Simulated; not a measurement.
## Scatterers in a linear Cd chain

Aim: how strongly do single defects scatter electrons in this chain?

Method: DFT LDA, plane waves, PAW; relaxation of a chain's period, in the first sound run; inputs show where later runs differ.

### Step 1. Set-up

The cell holds 1 atom: 1 Cd. Its edges and angles: a = 7.500 Å, b = 7.500 Å, c = 2.678 Å, α = 90.0°, β = 90.0°, γ = 90.0°. Vacuum lies along a and b. The structure's axis is c.

### Step 2. The relaxed wire

Band widths follow the bond lengths, so the chain is relaxed first. The atoms and the third cell vector are free; the box across stays fixed as vacuum. Moments are seeded so that a magnetic state can form if it lies lower. A Fermi-Dirac smearing is set since the result may be a metal. The pressure printed is a third of the stress's trace over the whole box, vacuum included; only the stress along the axis is relaxed.

input.yaml

```yaml
crystal:
  lattice:
    - [7.5, 0.0, 0.0]
    - [0.0, 7.5, 0.0]
    - [0.0, 0.0, 2.6784]
  atoms:
    - { symbol: Cd, position: [0.5, 0.5, 0.0], spin: 0.5 }
magnetization:
  spin_polarized: true
kpoints:
  mp_grid: { grid: [1, 1, 30] }
scf:
  occupations: { method: fermi_dirac, width: 0.05 }
hamiltonian:
  xc: lda
relax:
  cell: { fix: [a, b, alpha, beta, gamma] }
  max_steps: 60
```

Command:

```bash
> dft run input.yaml --threads 4 --pin off --max-ram 8192MiB --backend cpu --events-out ev --progress --plain --runs-dir out
```

Numbers of over 12 decimals in the logs are rounded to 6 here.

Log:

```text
Engine: dft, aarch64-unknown-linux-gnu
Pseudopotentials: kind: paw
Pseudopotential: Cd, paw, valence charge 20, recommended cutoff 420 eV (normal), Cd.paw
Functional definition: SPW92
  exchange = slater_x
  correlation = pw_c
Crystal: 1 atoms, lattice volume = 150.660 Å³
Basis set: ecut = 420 eV, 3009 PW (Γ)
Bands: 15, of which v1, the nominal top of the filled ones, is band 10 counted from 1 (9 counted from 0)
Symmetry: 16 space group operations
Space group: P4/mmm (ITA 123), of the structure as read, at distance tolerance 5.3e-5 Å
Magnetic group: BNS 123.339 (UNI 999), of the structure as read, at distance tolerance 5.3e-5 Å
k-points: 16 of 30
Non-local potential: Cd, projectors of the file, l = 0: 3, l = 1: 2, l = 2: 2, l = 3: 1
PAW form: soft (Blöchl's): semilocal exchange-correlation on the pseudo side does not see the compensation charge
PAW frozen core: Cd, regenerated for the run's functional, and the local potential with it (the file was generated under x = pbe(κ = 0.804, μ = 0.219515), c = pbe(β = 0.066725))
PAW one-centre angular grid: Cd, 590 points (default); XC on 64 Gauss nodes
Initial density: superposition of atomic densities (neutral atoms: chi_scale 0, normalization atom)
Starting moments: Σ|m| = 0.5 μB on 1 of 1 site
Initial wavefunctions: pseudopotential atomic-orbital guess
Functional: x = slater, c = lda
iter 1 solved again at ethr=1.14e-3 eV; its pass at ethr=3.10e-3 eV (dr2=2.28e-1 eV) is discarded
SCF iter   1: F=—  HF=-8116.749873 eV  |F-HF|=—  |Δ(HF+E_count)|=         —  Δρ=1.63e-2 (↑1.63e-2 ↓1.03e-2)  dr2=2.36e-1  dr2_m=2.11e-1  M=0.012 μB ∫|m|=0.023 μB  β_m=0.30  ethr=1.14e-3  ⟨swp⟩=1.0  Hψ=3234  notcnv=0
preconditioner: auto → Resta (q_TF=auto, 1.949 Å⁻¹)  ε∞=1.8  [insulator: Δε(μ)=0.209 eV  Ē_g=11.811 eV  σ=0.050 eV  W_gap=0.72  n_scr=20 (ndim 8)  ℏωp=10.5 eV  f_vac=0.711  D(μ)=0.32/eV (n_scr^D=0)  ε∞_Penn≈1.8  vacuum switching on, ρ_ref=1.0e-2 e/Å³]
spin=Collinear: Resta preconditioning applied to the charge; magnetization (m = ρ↑ − ρ↓) channel mixes plain (no charge-response kernel on spin).
SCF iter   2: F=—  HF=-8116.718140 eV  |F-HF|=—  |Δ(HF+E_count)|=   3.17e-2  Δρ=1.05e-2 (↑1.05e-2 ↓8.24e-3)  dr2=9.09e-2  dr2_m=1.07e-1  M=0.015 μB ∫|m|=0.019 μB  β_m=0.30  ethr=1.14e-3  ⟨swp⟩=1.4  Hψ=494  notcnv=0
SCF iter   3: F=—  HF=-8116.701375 eV  |F-HF|=—  |Δ(HF+E_count)|=   1.68e-2  Δρ=6.99e-3 (↑5.69e-3 ↓6.99e-3)  dr2=3.70e-3  dr2_m=5.47e-2  M=0.019 μB ∫|m|=0.020 μB  β_m=0.30  ethr=4.54e-4  ⟨swp⟩=2.3  Hψ=951  notcnv=0  defer=2
SCF iter   4: F=—  HF=-8116.705180 eV  |F-HF|=—  |Δ(HF+E_count)|=   3.81e-3  Δρ=4.55e-3 (↑4.55e-3 ↓4.46e-3)  dr2=4.87e-4  dr2_m=2.79e-2  M=0.015 μB ∫|m|=0.016 μB  β_m=0.30  ethr=1.85e-5  ⟨swp⟩=2.4  Hψ=915  notcnv=0  defer=6
SCF iter   5: F=—  HF=-8116.707614 eV  |F-HF|=—  |Δ(HF+E_count)|=   2.43e-3  Δρ=3.28e-3 (↑3.16e-3 ↓3.28e-3)  dr2=1.40e-4  dr2_m=1.43e-2  M=0.012 μB ∫|m|=0.012 μB  β_m=0.30  ethr=2.44e-6  ⟨swp⟩=2.0  Hψ=617  notcnv=0  defer=6
SCF iter   6: F=—  HF=-8116.708795 eV  |F-HF|=—  |Δ(HF+E_count)|=   1.18e-3  Δρ=2.30e-3 (↑2.30e-3 ↓2.30e-3)  dr2=1.74e-6  dr2_m=7.30e-3  M=0.010 μB ∫|m|=0.010 μB  β_m=0.30  ethr=7.02e-7  ⟨swp⟩=2.2  Hψ=673  notcnv=0  defer=6
SCF iter   7: F=—  HF=-8116.709426 eV  |F-HF|=—  |Δ(HF+E_count)|=   6.31e-4  Δρ=1.65e-3 (↑1.65e-3 ↓1.64e-3)  dr2=7.00e-7  dr2_m=3.74e-3  M=0.008 μB ∫|m|=0.008 μB  β_m=0.30  ethr=8.70e-9  ⟨swp⟩=2.3  Hψ=857  notcnv=0  defer=6
Mixer restart at iter 7: flushing history
spin-set hold released at iteration 7 (site moments contracting): the magnetisation degrees of freedom join the quasi-Newton model from the next iteration; the mixer history was flushed
SCF iter   8: F=—  HF=-8116.709744 eV  |F-HF|=—  |Δ(HF+E_count)|=   3.18e-4  Δρ=1.18e-3 (↑1.18e-3 ↓1.18e-3)  dr2=3.65e-7  dr2_m=1.91e-3  M=0.006 μB ∫|m|=0.006 μB  β_m=0.65  ethr=3.50e-9  ⟨swp⟩=2.4  Hψ=918  notcnv=0  defer=6
SCF iter   9: F=—  HF=-8116.710081 eV  |F-HF|=—  |Δ(HF+E_count)|=   3.37e-4  Δρ=1.32e-5 (↑1.28e-5 ↓1.32e-5)  dr2=9.57e-9  dr2_m=2.32e-7  M=0.002 μB ∫|m|=0.002 μB  β_m=0.82  ethr=5.00e-10  ⟨swp⟩=2.8  Hψ=2027  notcnv=0
SCF iter  10: F=—  HF=-8116.710082 eV  |F-HF|=—  |Δ(HF+E_count)|=   1.04e-6  Δρ=6.55e-6 (↑6.55e-6 ↓6.50e-6)  dr2=4.99e-9  dr2_m=5.72e-8  M=0.001 μB ∫|m|=0.001 μB  β_m=0.91  ethr=4.78e-11  ⟨swp⟩=4.0  Hψ=1385  notcnv=0
SCF iter  11: F=—  HF=-8116.710082 eV  |F-HF|=—  |Δ(HF+E_count)|=   3.82e-7  Δρ=3.96e-6 (↑2.91e-6 ↓3.96e-6)  dr2=2.74e-8  dr2_m=8.36e-9  M=0.000 μB ∫|m|=0.000 μB  β_m=0.83  ethr=2.50e-11  ⟨swp⟩=3.9  Hψ=1367  notcnv=0
SCF iter  12: F=—  HF=-8116.710082 eV  |F-HF|=—  |Δ(HF+E_count)|=   3.87e-8  Δρ=1.58e-6 (↑1.58e-6 ↓1.13e-6)  dr2=1.45e-9  dr2_m=2.17e-9  M=0.000 μB ∫|m|=0.000 μB  β_m=0.91  ethr=2.50e-11  ⟨swp⟩=3.7  Hψ=1347  notcnv=0
SCF iter  13: F=—  HF=-8116.710082 eV  |F-HF|=—  |Δ(HF+E_count)|=   1.33e-8  Δρ=2.73e-7 (↑2.73e-7 ↓2.02e-7)  dr2=3.63e-11  dr2_m=6.96e-11  M=0.000 μB ∫|m|=0.000 μB  β_m=0.95  ethr=7.27e-12  ⟨swp⟩=3.0  Hψ=1072  notcnv=0
SCF iter  14: F=-8116.710082 eV  HF=-8116.710082 eV  |F-HF|=0.00e0  |Δ(HF+E_count)|=  4.58e-10  Δρ=3.63e-8 (↑3.63e-8 ↓2.17e-8)  dr2=1.16e-12  dr2_m=8.12e-13  M=0.000 μB ∫|m|=0.000 μB  ethr=1.00e-12  ⟨swp⟩=2.3  Hψ=856  notcnv=0
WARN: the starting moments were not kept: the SCF closed with an absolute magnetisation of 3.6e-6 μB, where they sum to 0.5 μB in size (1 site). That is at most 0.1 of that sum. Measured as dr2_m measures the in/out step, that magnetisation stands 6.7e-13 eV from none, at or under the dr2_threshold of 1.0e-7 eV: it is no larger than a step whose dr2_m would equal this threshold. The system may hold no moment; this SC [...]
SCF 1 converged in 14 iterations: F = -8116.710082 eV  dr2 = 1.16e-12
  greatest PAW one-centre occupation: 1.000 electrons in one spin orbital (limit 2), on the Cd atom at site 0 (counted from 0), in its partial waves of l = 0
relax step   1: F+E_penalty+E_count = -8116.71008244 eV  Δ(F+E_penalty+E_count) = +0.000e0 eV  max|allowed force component| = 0.000e0 eV/Å  Δτ_max = 0.0000 Å  P = +0.262 GPa  Ω = 150.660 Å³  fix = [a, b, alpha, beta, gamma]  reactions: a -0.108, b -0.108 GPa  (14 SCF iters, dr2 threshold 1.00e-7 eV, accepted)
Crystal: 1 atoms, lattice volume = 153.288 Å³
Basis set: ecut = 420 eV, 3033 PW (Γ)
Initial density: handed on by an earlier stage of this run
Starting moments: Σ|m| = 0.5 μB on 1 of 1 site; this step starts from the density that it was given
Initial wavefunctions: those handed on with the density
iter 1 solved again at ethr=1.96e-6 eV; its pass at ethr=3.10e-3 eV (dr2=3.92e-4 eV) is discarded
[...]
iter 4 did not close the SCF: its close was put off for a magnetic moment that had not settled (scf_convergence_deferred on its scf_iter line)
SCF iter   4: F=-8116.725740 eV  HF=-8116.725740 eV  |F-HF|=3.14e-8  |Δ(HF+E_count)|=   3.88e-7  Δρ=5.29e-6 (↑5.29e-6 ↓3.75e-6)  dr2=1.74e-8  dr2_m=2.04e-8  M=-0.000 μB ∫|m|=0.000 μB  β_m=0.79  ethr=5.00e-10  ⟨swp⟩=3.0  Hψ=1855  notcnv=0
iter 5 did not close the SCF: its close was put off for a magnetic moment that had not settled (scf_convergence_deferred on its scf_iter line)
SCF iter   5: F=-8116.725740 eV  HF=-8116.725740 eV  |F-HF|=2.15e-9  |Δ(HF+E_count)|=   3.95e-8  Δρ=1.28e-6 (↑1.28e-6 ↓1.00e-6)  dr2=1.04e-9  dr2_m=1.57e-9  M=-0.000 μB ∫|m|=0.000 μB  β_m=0.90  ethr=8.68e-11  ⟨swp⟩=2.0  Hψ=1479  notcnv=0
iter 6 did not close the SCF: its close was put off for a magnetic moment that had not settled (scf_convergence_deferred on its scf_iter line)
SCF iter   6: F=-8116.725740 eV  HF=-8116.725740 eV  |F-HF|=1.37e-10  |Δ(HF+E_count)|=   3.47e-9  Δρ=2.47e-7 (↑2.47e-7 ↓2.29e-7)  dr2=2.33e-11  dr2_m=7.75e-11  M=-0.000 μB ∫|m|=0.000 μB  β_m=0.95  ethr=5.18e-12  ⟨swp⟩=1.0  Hψ=1312  notcnv=0
SCF iter   7: F=-8116.725740 eV  HF=-8116.725740 eV  |F-HF|=0.00e0  |Δ(HF+E_count)|=  2.10e-10  Δρ=6.06e-8 (↑3.43e-8 ↓6.06e-8)  dr2=3.37e-12  dr2_m=2.44e-12  M=-0.000 μB ∫|m|=0.000 μB  ethr=1.00e-12  ⟨swp⟩=1.0  Hψ=1276  notcnv=0
the starting moments were not kept: the SCF closed with an absolute magnetisation of 2.2e-6 μB, where they sum to 0.5 μB in size (1 site). That is at most 0.1 of that sum. Measured as dr2_m measures the in/out step, that magnetisation stands 6.0e-13 eV from none, at or under the dr2_threshold of 1.0e-7 eV: it is no larger than a step whose dr2_m would equal this threshold.
SCF 3 converged in 7 iterations: F = -8116.725740 eV  dr2 = 3.37e-12
relax step   3: F+E_penalty+E_count = -8116.72573991 eV  Δ(F+E_penalty+E_count) = -3.848e-3 eV  max|allowed force component| = 0.000e0 eV/Å  Δτ_max = 0.0000 Å  P = -0.056 GPa  Ω = 155.595 Å³  energy of the carried Pulay correction = -1.086e-4 eV  fix = [a, b, alpha, beta, gamma]  reactions: a -0.127, b -0.127 GPa  (7 SCF iters, dr2 threshold 1.00e-7 eV, accepted)
[...]
relax step   4: F+E_penalty+E_count = -8116.72587636 eV  Δ(F+E_penalty+E_count) = -1.365e-4 eV  max|allowed force component| = 0.000e0 eV/Å  Δτ_max = 0.0000 Å  P = -0.082 GPa  Ω = 156.105 Å³  energy of the carried Pulay correction = -1.197e-4 eV  fix = [a, b, alpha, beta, gamma]  reactions: a -0.128, b -0.128 GPa  (6 SCF iters, dr2 threshold 1.79e-8 eV, accepted)
Initial wavefunctions: pseudopotential atomic-orbital guess (no wavefunctions were taken with the density)
iter 1 solved again at ethr=2.18e-7 eV; its pass at ethr=3.10e-3 eV (dr2=4.36e-5 eV) is discarded
SCF iter   1: F=—  HF=-8116.725972 eV  |F-HF|=—  |Δ(HF+E_count)|=         —  Δρ=1.04e-5 (↑1.04e-5 ↓1.04e-5)  dr2=1.10e-7  dr2_m=4.21e-12  M=-0.000 μB ∫|m|=0.000 μB  β_m=0.30  ethr=2.18e-7  ⟨swp⟩=3.1  Hψ=3834  notcnv=0
preconditioner: auto → Resta (q_TF=auto, 1.937 Å⁻¹)  ε∞=1.8  [insulator: Δε(μ)=0.194 eV  Ē_g=11.715 eV  σ=0.050 eV  W_gap=0.68  n_scr=20 (ndim 8)  ℏωp=10.3 eV  f_vac=0.724  D(μ)=0.60/eV (n_scr^D=0)  ε∞_Penn≈1.8  vacuum switching on, ρ_ref=1.0e-2 e/Å³]
spin=Collinear: Resta preconditioning applied to the charge; magnetization (m = ρ↑ − ρ↓) channel mixes plain (no charge-response kernel on spin).
SCF iter   2: F=—  HF=-8116.725978 eV  |F-HF|=—  |Δ(HF+E_count)|=   6.68e-6  Δρ=6.88e-6 (↑6.88e-6 ↓6.88e-6)  dr2=4.59e-8  dr2_m=2.49e-12  M=-0.000 μB ∫|m|=0.000 μB  β_m=0.53  ethr=5.50e-10  ⟨swp⟩=2.2  Hψ=694  notcnv=0
SCF iter   3: F=—  HF=-8116.725978 eV  |F-HF|=—  |Δ(HF+E_count)|=   1.71e-7  Δρ=1.27e-6 (↑1.27e-6 ↓1.27e-6)  dr2=1.47e-9  dr2_m=4.32e-13  M=-0.000 μB ∫|m|=0.000 μB  β_m=0.56  ethr=2.29e-10  ⟨swp⟩=2.5  Hψ=824  notcnv=0
SCF iter   4: F=—  HF=-8116.725978 eV  |F-HF|=—  |Δ(HF+E_count)|=   7.10e-9  Δρ=1.64e-7 (↑1.62e-7 ↓1.64e-7)  dr2=4.70e-11  dr2_m=9.21e-14  M=-0.000 μB ∫|m|=0.000 μB  β_m=0.71  ethr=7.34e-12  ⟨swp⟩=2.0  Hψ=788  notcnv=0
SCF iter   5: F=-8116.725978 eV  HF=-8116.725978 eV  |F-HF|=2.73e-12  |Δ(HF+E_count)|=  1.33e-10  Δρ=1.73e-8 (↑1.73e-8 ↓1.59e-8)  dr2=6.42e-13  dr2_m=9.90e-15  M=-0.000 μB ∫|m|=0.000 μB  ethr=1.00e-12  ⟨swp⟩=5.2  Hψ=1612  notcnv=0
the starting moments were not kept: the SCF closed with an absolute magnetisation of 1.1e-7 μB, where they sum to 0.5 μB in size (1 site). That is at most 0.1 of that sum. Measured as dr2_m measures the in/out step, that magnetisation stands 1.8e-15 eV from none, at or under the dr2_threshold of 1.0e-11 eV: it is no larger than a step whose dr2_m would equal this threshold.
SCF 5 converged in 5 iterations: F = -8116.725978 eV  dr2 = 6.42e-13
relax step   5: F+E_penalty+E_count = -8116.72597844 eV  Δ(F+E_penalty+E_count) = -1.021e-4 eV  max|allowed force component| = 0.000e0 eV/Å  Δτ_max = 0.0000 Å  P = -0.083 GPa  Ω = 156.105 Å³  fix = [a, b, alpha, beta, gamma]  reactions: a -0.128, b -0.128 GPa  stress off target by 7.74e-3 GPa on what of the cell is left free  SCF on the basis re-selected at this cell (its energy is not comparable with the rows above)  (5 SCF iters)
basis re-selected at this cell: Δ(F+E_penalty+E_count) = -1.021e-4 eV, ΔP = -0.001 GPa vs the last step (what re-selecting the basis moved, of the pressure what is left beyond the Pulay correction that the steps carried, after the strain that the cell walked since its last selection, with what the two solves' SCF thresholds leave and, on support functions, any second-order correction that the steps lacked; it is no measure of the basis error at this ecutwfc). The dense FFT grid was sized anew with the basis: this SCF ran on 54×54×20 points, the steps before it on 54×54×18, so part of this shift can come from that change (see relax.cell in the input reference). [rest of the remark cut]
SCF converged after 5 iterations
Magnetization: -0.0000 μB (10.0000 up, 10.0000 down)
Absolute magnetization: 0.0000 μB (∫|ρ↑−ρ↓|, with the PAW one-centre terms)
Spin contamination: 0.0000 ħ² per cell (⟨S²⟩ above its minimum at these occupations)
Per-site moments (μB) at R_I (Å): [(-1.3446003653188107e-8, 1.144770)]
Free energy (F): -8116.725978 eV
Harris-Foulkes:  -8116.725978 eV  (|F-HF|=2.73e-12)
Internal energy: -8116.720206 eV  (E = F + TS)
E sigma→0 (E₀):  -8116.723092 eV
Entropy (-TS):   -0.005773 eV (-5.773 meV/atom)
Fermi energy:    -0.230487 eV
--- Per-component energies (eV) ---
  E_band       = -697.657566
  E_kinetic    = 505.539092
  E_local      = -6806.242594  (includes V_loc(G=0)·N_el)
  E_nonlocal   = 39.213554
  E_hartree    = 3162.190494
  E_xc         = -174.248386
  E_vxc        = -219.722858  (∫ρ·V_xc dr)
  E_paw        = -3946.744351  (= ΣΔE_a)
  E_vpaw       = -540.825756  (= ΣTr[D̂ρ^β])
  E_aug_tail   = 0.000011  (compensation charges beyond the density's cutoff)
  E_ewald      = -897.194593
  E_core_change = 0.766569  (= ΣΔE_core)
  E_smearing   = -0.005773  (= −TS)
  E_closure    = 0.000000  (closes the sum)
  Σ components = -8116.725978   (vs F -8116.725978, Δ=0.00e0)
--- Forces (eV/Å), atoms counted from 1 ---
  atom   1  Cd     0.00000000     0.00000000     0.00000000
  max |Σ_I F_I| component: 7.57e-29 eV/Å
--- Stress (GPa, compression-positive) ---
       -0.128455       0.000000       0.000000
        0.000000      -0.128455       0.000000
        0.000000       0.000000       0.007741
  P = ⅓ Tr σ = -0.0831 GPa (-0.831 kbar)
--- Relaxed structure (4 steps of the walk, 4 accepted, 1 SCFs on fresh bases) ---
  F+E_penalty+E_count = -8116.72597844 eV   max|allowed force component| = 0.000e0 eV/Å   (the final SCF, on the basis selected at the relaxed cell)
  cell:  # Å, volume = 156.1050 Å³
    - [7.5, 0.0, 0.0]
    - [0.0, 7.5, 0.0]
    - [0.0, 0.0, 2.775199]
  atoms:
    - { symbol: Cd, position: [0.5, 0.5, 0.0] }
```

It took 5.7 s on 4 threads of Arm Neoverse V1, shared host; peak memory 0.37 GiB.

Step by step:

| step | energy less that of the first step (eV) | largest force component (eV/Å) | pressure (GPa) | volume (Å³) |
| --- | --- | --- | --- | --- |
| 1 | 0.0000 | 0.0000 | 0.26 | 150.66 |
| 2 | -0.0118 | 0.0000 | 0.08 | 153.29 |
| 3 | -0.0157 | 0.0000 | -0.06 | 155.60 |
| 4 | -0.0158 | 0.0000 | -0.08 | 156.10 |
| 5* | -0.0159 | 0.0000 | -0.08 | 156.10 |

Relaxation steps marked * repeat the geometry before them on a plane-wave basis chosen anew for their cell, so energy and pressure can jump there.

| cell as run | before | after | change |
| --- | --- | --- | --- |
| c (Å) | 2.678 | 2.775 | +3.6 % |

Final coordinates:

```xyz
1
Lattice="7.5000 0.0000 0.0000 0.0000 7.5000 0.0000 0.0000 0.0000 2.7752" Properties=species:S:1:pos:R:3
Cd    3.7500    3.7500    0.0000
```

This step gave:

```
energy at zero smearing    : -8116.7231 eV
cell length along the wire : 2.775 Å
```

The cell's length comes to 2.775 Å with no moment.

[end of part 1 of 4]

[Logs are printed without paths, hosts, clocks, repeated set-up lines and the standing remarks that a program may print on its own settings, such as how far it seeks lower states.]

[Hosts, paths, dates, database ids (printed as entryN), source tags and the programs' standing remarks are cut or masked in the printed files.]
